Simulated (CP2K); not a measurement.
Consider hydroxide at its PBE geometry (Å).

```xyz
2

O     0.4882    0.0000    0.0000
H    -0.4882    0.0000    0.0000
```

Method: CP2K XAS_TDP, all-electron GAPW, PBEh(45%), aug-cc-pVTZ, TDA, no relativity.

Question: Where do the O K-edge lines lie, and how strong are they?

Leading lines: O1 527.22 eV. The leading line of an atom is its first one with 35 % of the strongest within 2.5 eV of its lowest line over the strength cut. 

The first six lines of each atom computed with a strength over 0.0015:

```csv
atom,energy (eV),states,"strength, one atom"
O1 (bonded to H),524.94,1,0.0044
,527.22,1,0.0201
,527.80,2,0.0398
,530.93,1,0.0078
,531.58,2,0.0064
,534.41,1,0.0183
```

Lines are vertical, at one geometry, with no vibrational structure. Without a correction of the core level, line positions, and the gaps between valence and Rydberg lines, follow the share of exact exchange. At this level such K lines come out 3 to 6 eV under measured ones. These values hold no scalar relativity, about 0.4 eV for O 1s. Rydberg lines, and the discretised continuum above threshold, depend on the basis and the box. The ion (charge -1) is isolated, with no counter-ion or solvent. In an isolated anion many lines lie above the ionisation threshold and are held only by the finite basis.

Run time: 19 s on 2 threads of Arm Neoverse V1, shared host (CP2K, core-level spectrum, PBEh(45%), all-electron, HO, 2 atoms, charge -1, basis aug-cc-pVTZ).

[Banner, clock and machine lines of the logs are left out without a mark of their own.]

[Logs are printed without paths, hosts, clocks, repeated set-up lines and the standing remarks that a program may print on its own settings, such as how far it seeks lower states.]

[Hosts, paths, dates, database ids (printed as entryN), source tags and the programs' standing remarks are cut or masked in the printed files.]
